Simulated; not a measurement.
# Ionisation potential and electron affinity of SnTe (puckered monolayer (GeS type))

Wanted: ionisation potential and electron affinity of SnTe (puckered monolayer (GeS type)) from density functionals and G0W0.

Calculated with an electronic-structure code; density functionals and G0W0, plane waves, PAW, Coulomb interaction cut off across the vacuum.

This is a report of a sequence of runs, with most program output left out.

### 1. The structure

The cell holds 4 atoms: 2 Sn and 2 Te. Cell: a = 4.559 Å, b = 4.562 Å, c = 29.500 Å, α = 90.0°, β = 90.0°, γ = 90.0°. Vacuum lies along c.

The structure was relaxed with PBE. The runs that relaxed it are not among those shown. Spin-orbit coupling is left out unless a step names it. The default PAW set here is soft_2. Its files were made with PBE. The Coulomb interaction is cut off across the vacuum.

### 2. PBE, 4×4×1 mesh

The cheap functional maps the bands first; the places of the edges decide which points the dearer methods must see.

This step: DFT, PBE, plane waves, PAW.

The input, input.yaml:

```yaml
crystal:
  lattice:
    - [4.5594486497, 0.0, 0.0]
    - [0.0, 4.5616783254, 0.0]
    - [0.0, 0.0, 29.5]
  atoms:
    - { symbol: Sn, position: [0.0553144511, 0.0, 0.5452180727] }
    - { symbol: Te, position: [0.5446855489, 0.5, 0.5535172982] }
    - { symbol: Sn, position: [0.5553144511, 0.5, 0.4547819273] }
    - { symbol: Te, position: [0.0446855489, 0.0, 0.4464827018] }
  periodic: [true, true, false]
kpoints:
  mp_grid: { grid: [4, 4, 1] }
  band_path:
    path: [[0, 0, 0], [0.5, 0, 0], [0.5, 0.5, 0], [0, 0.5, 0], [0, 0, 0]]
    npoints: 10
hamiltonian:
  xc: pbe
scf:
  occupations: { method: fermi_dirac, width: 0.02 }
  n_extra_bands: 5
output:
  eigenvalues: true
  forces: true
  stress: true
  write_density: true
  write_potential: true
  elf: true
  volumetric_format: npy
```

The run is started by

```bash
$ dft run input.yaml --threads 3 --pin off --max-ram 92160MiB --backend cuda --events-out ev --progress --plain --runs-dir out --devices 1 --max-vram 13GiB
```

Run time: 15 s. Hardware: 1 × NVIDIA H100 80GB HBM3 (shared by 6 runs) with 3 threads of AMD EPYC 7R13 (Zen 3), shared host; peak memory 1.2 GiB; 9.2 s of CPU time.

Numbers from this step:

* filled bands: 30
* gap: 0.7167 eV
* valence top at: k = (0.400, 0.000, 0.000)
* conduction bottom at: k = (0.400, 0.000, 0.000)
* least direct gap: 0.7167 eV
* cell height: 29.5 Å
* thickness between outer atoms: 3.158 Å
* ionisation potential (top face): 4.126 eV
* electron affinity (top face): 3.409 eV

The gap is direct, at (0.400, 0.000, 0.000).

The planar mean of the electrostatic potential energy oscillates, so the rows of the table below give means over windows of 0.5 Å about each position, cut where the curve ends. Its maxima inside the range that stand out by 2 % of the span (Å: eV): -1.48: -5.36, 0.00: -2.32, 1.48: -5.36. Its minima: -2.06: -7.35, -0.89: -8.06, 0.89: -8.06, 2.06: -7.35.

The planar mean of the electrostatic potential energy by height above the sheet's middle; means over each step:

```tsv
height above the sheet's middle (Å)	planar mean of the electrostatic potential energy (eV)
-6.0	-2.7e-4
-5.5	-0.00105
-5.0	-0.00402
-4.5	-0.0159
-4.0	-0.0642
-3.5	-0.252
-3.0	-1.05
-2.5	-3.95
-2.0	-6.91
-1.5	-5.79
-1.0	-7.47
-0.5	-5.08
0.0	-2.61
0.5	-5.08
1.0	-7.47
1.5	-5.79
2.0	-6.91
2.5	-3.95
3.0	-1.05
3.5	-0.252
4.0	-0.0642
4.5	-0.0159
5.0	-0.00402
5.5	-0.00105
6.0	-2.7e-4
```

### 3. r2SCAN, 6×6×1 mesh

The meta-GGA depends on the orbitals through the kinetic-energy density, which usually opens the gap somewhat.

This step: DFT, r2SCAN, plane waves, PAW.

The input, input.yaml:

```yaml
crystal:
  lattice:
    - [4.5594486497, 0.0, 0.0]
    - [0.0, 4.5616783254, 0.0]
    - [0.0, 0.0, 29.5]
  atoms:
    - { symbol: Sn, position: [0.0553144511, 0.0, 0.5452180727] }
    - { symbol: Te, position: [0.5446855489, 0.5, 0.5535172982] }
    - { symbol: Sn, position: [0.5553144511, 0.5, 0.4547819273] }
    - { symbol: Te, position: [0.0446855489, 0.0, 0.4464827018] }
  periodic: [true, true, false]
kpoints:
  mp_grid: { grid: [6, 6, 1] }
  band_path:
    path:
      - [0.0, 0.0, 0.0]
      - [0.5, 0.0, 0.0]
      - [0.5, 0.5, 0.0]
      - [0.0, 0.5, 0.0]
      - [0.4, 0.0, 0.0]
    npoints: 1
hamiltonian:
  xc: r2scan
scf:
  occupations: { method: fixed }
  n_extra_bands: 5
output:
  eigenvalues: true
  forces: true
  stress: true
```

Run time: 21 s. Hardware: 1 × NVIDIA H100 80GB HBM3 (shared by 6 runs) with 3 threads; peak memory 1.8 GiB; 23 s of CPU time.

This step gave:

| Quantity | Value |
| --- | --- |
| gap | 0.8748 eV |
| valence top at | k = (0.400, 0.000, 0.000) |
| conduction bottom at | k = (0.400, 0.000, 0.000) |
| least direct gap | 0.8748 eV |
| cell height | 29.5 Å |
| thickness between outer atoms | 3.158 Å |
| ionisation potential (top face) | 4.217 eV |
| electron affinity (top face) | 3.342 eV |

The gap stands +0.16 eV against PBE.

### 4. HSE06, 4×4×1 mesh

The screened hybrid is the usual rung above semilocal functionals: a quarter of exact exchange, cut off beyond a few ångström.

This step: DFT, HSE06, plane waves, PAW.

input.yaml, as its differences from that of step 3:

```diff
@@ -12,3 +12,3 @@
 kpoints:
-  mp_grid: { grid: [6, 6, 1] }
+  mp_grid: { grid: [4, 4, 1] }
   band_path:
@@ -22,3 +22,3 @@
 hamiltonian:
-  xc: r2scan
+  xc: hse06
 scf:
@@ -26,5 +26,4 @@
   n_extra_bands: 5
+  convergence: { dr2_threshold: 1.0e-10 }
 output:
   eigenvalues: true
-  forces: true
-  stress: true
```

It took 28 s on 1 × NVIDIA H100 80GB HBM3 (shared by 6 runs) with 3 threads; peak memory 1.7 GiB.

Numbers from this step:

```
gap                             : 1.030 eV
valence top at                  : k = (0.400, 0.000, 0.000)
conduction bottom at            : k = (0.400, 0.000, 0.000)
least direct gap                : 1.030 eV
ionisation potential (top face) : 4.333 eV
electron affinity (top face)    : 3.304 eV
```

The gap stands +0.31 eV against PBE.

### 5. PBE0, 4×4×1 mesh

PBE0 differs from HSE06 by long-range exchange, so the pair shows what that tail is worth.

This step: DFT, PBE0, plane waves, PAW.

input.yaml, as its differences from that of step 4:

```diff
@@ -22,3 +22,3 @@
 hamiltonian:
-  xc: hse06
+  xc: pbe0
 scf:
@@ -26,3 +26,2 @@
   n_extra_bands: 5
-  convergence: { dr2_threshold: 1.0e-10 }
 output:
```

It took 49 s on 1 × NVIDIA H100 80GB HBM3 (shared by 6 runs) with 3 threads; peak memory 1.7 GiB; 41 s of CPU time.

This step gave:

| Quantity | Value |
| --- | --- |
| gap | 1.399 eV |
| valence top at | k = (0.400, 0.000, 0.000) |
| conduction bottom at | k = (0.400, 0.000, 0.000) |
| least direct gap | 1.399 eV |
| ionisation potential (top face) | 4.520 eV |
| electron affinity (top face) | 3.121 eV |

The gap stands +0.68 eV against PBE.

### 6. G0W0@PBE, 294 bands, 6×6×1 mesh

G0W0 replaces the xc potential by the self-energy, built once from these orbitals. Only a window of levels is corrected, while the sums run over the empty bands that the input names.

This step: G0W0 on PBE, plane waves, PAW.

The input, input.yaml:

```yaml
crystal:
  lattice:
    - [4.5594486497, 0.0, 0.0]
    - [0.0, 4.5616783254, 0.0]
    - [0.0, 0.0, 29.5]
  atoms:
    - { symbol: Sn, position: [0.0553144511, 0.0, 0.5452180727] }
    - { symbol: Te, position: [0.5446855489, 0.5, 0.5535172982] }
    - { symbol: Sn, position: [0.5553144511, 0.5, 0.4547819273] }
    - { symbol: Te, position: [0.0446855489, 0.0, 0.4464827018] }
  periodic: [true, true, false]
kpoints:
  mp_grid: { grid: [6, 6, 1] }
hamiltonian:
  xc: pbe
scf:
  occupations: { method: fixed }
gw:
  n_empty_bands: 264
  ecut_chi: 33.0
  qp_bands: [v2, c2]
  qp_kpoints: band_edges
  screening: { model: contour_deformation }
```

It took 53 s on 1 × NVIDIA H100 80GB HBM3 (shared by 6 runs) with 3 threads; peak memory 2.3 GiB; 78 s of CPU time.

Numbers from this step:

| Property | Result |
| --- | --- |
| bands summed | 294 |
| plane waves in the screening matrix | 247 |
| G0W0 gap on the mesh | 1.455 eV |
| k of the valence top | 0.3333, 0, 0 |
| k of the conduction bottom | 0.3333, 0.1667, 0 |
| starting gap on the mesh | 1.211 eV |
| least direct G0W0 gap on the computed points | 1.582 eV |

The gap on the mesh goes from 1.21 eV to 1.45 eV, a correction of +0.24 eV. Between the two edge states, bare exchange in place of the xc potential would open the gap by 3.64 eV, and correlation takes back 3.39 eV. The start differs from the 0.72 eV found before because this mesh misses an edge.

### 7. G0W0@PBE, 777 bands, 6×6×1 mesh

Bands and screening cutoff are moved together, since each hides the error of the other.

input.yaml, as its differences from that of step 6:

```diff
@@ -18,4 +18,4 @@
 gw:
-  n_empty_bands: 264
-  ecut_chi: 33.0
+  n_empty_bands: 747
+  ecut_chi: 66.0
   qp_bands: [v2, c2]
```

Run time: 2.1 min. Hardware: 1 × NVIDIA H100 80GB HBM3 (shared by 6 runs) with 3 threads; peak memory 5.2 GiB; 3.4 min of CPU time.

Numbers from this step:

| Property | Result |
| --- | --- |
| bands summed | 777 |
| plane waves in the screening matrix | 731 |
| G0W0 gap on the mesh | 1.551 eV |
| k of the valence top | 0.3333, 0, 0 |
| k of the conduction bottom | 0.3333, 0.1667, 0 |
| starting gap on the mesh | 1.211 eV |
| least direct G0W0 gap on the computed points | 1.681 eV |

Against the run with 6×6×1 mesh, 264 empty bands, screening to 33 eV, the gap moves by +0.10 eV.

### 8. G0W0@PBE, 1637 bands, 6×6×1 mesh

input.yaml, as its differences from that of step 7:

```diff
@@ -17,5 +17,6 @@
   occupations: { method: fixed }
+  convergence: { dr2_threshold: 1.0e-10 }
 gw:
-  n_empty_bands: 747
-  ecut_chi: 66.0
+  n_empty_bands: 1607
+  ecut_chi: 110.0
   qp_bands: [v2, c2]
```

Wall time 5.3 min (1 × NVIDIA H100 80GB HBM3 (shared by 6 runs) with 3 threads); peak memory 12 GiB.

This step gave:

- bands summed: 1637
- plane waves in the screening matrix: 1591
- G0W0 gap on the mesh: 1.605 eV
- k of the valence top: 0.3333, 0, 0
- k of the conduction bottom: 0.3333, 0.1667, 0
- starting gap on the mesh: 1.211 eV
- least direct G0W0 gap on the computed points: 1.731 eV

Against the run with 6×6×1 mesh, 747 empty bands, screening to 66 eV, the gap moves by +0.05 eV.

### 9. Edges on one scale

Energies in eV below the vacuum level of the top face. Times are wall times on 1 × NVIDIA H100 80GB HBM3 (shared by 6 runs) with 3 threads of AMD EPYC 7R13 (Zen 3), shared host, good to a factor of about two.

```tsv
level	mesh	ionisation potential	electron affinity	difference	time
PBE	4×4×1	4.13	3.41	0.72	15 s
r2SCAN	6×6×1	4.22	3.34	0.87	21 s
HSE06	4×4×1	4.33	3.30	1.03	28 s
PBE0	4×4×1	4.52	3.12	1.40	49 s
G0W0@PBE, 294 bands	6×6×1	4.21	2.75	1.45	53 s
G0W0@PBE, 777 bands	6×6×1	4.57	3.02	1.55	2.1 min
G0W0@PBE, 1637 bands	6×6×1	4.77	3.17	1.60	5.3 min
```

### 10. Summary of results

- PBE: IP 4.13 eV, EA 3.41 eV
- r2SCAN: IP 4.22 eV, EA 3.34 eV
- HSE06: IP 4.33 eV, EA 3.30 eV
- PBE0: IP 4.52 eV, EA 3.12 eV
- G0W0@PBE, 1637 bands (short of the band limit): IP 4.77 eV, EA 3.17 eV
- estimated G0W0 limit: IP 4.95 eV, EA 3.30 eV
- known limits: not at the basis limit; coarse mesh for a sheet; no spin-orbit coupling

From 294 to 1637 bands the ionisation potential grows by +0.56 eV while the gap changes by +0.15 eV. A line in one over the bands estimates limits of 4.95 eV and 3.30 eV; the pair below gives 4.80 eV for the first, so the estimate is still climbing and is likely low. The 6×6×1 mesh misses a band edge: over a band path and the mesh of a run apart the PBE gap is 0.72 eV, so the G0W0 gap over the zone may lie about 0.49 eV below its value on the mesh. Absolute G0W0 levels, the valence edge above all, usually converge more slowly with bands than the gap, and all values hold for this one mesh. The mesh in the plane is coarse for a sheet; gap and any exciton binding can still move on denser ones. The many-body steps are scalar-relativistic: spin-orbit coupling is not in them.

[Paths, hosts, dates, memory and timing lines, banners, echoed tables and standing remarks are left out of the program output.]

[Logs are printed without paths, hosts, clocks, repeated set-up lines and the standing remarks that a program may print on its own settings, such as how far it seeks lower states.]

[Runs of the session that timed out or met a known fault of the program may be left out.]

[Cells called generated may have been cut or substituted from an entry of the Crystallography Open Database or the Materials Project.]

[Hosts, paths, dates, database ids (printed as entryN), source tags and the programs' standing remarks are cut or masked in the printed files.]
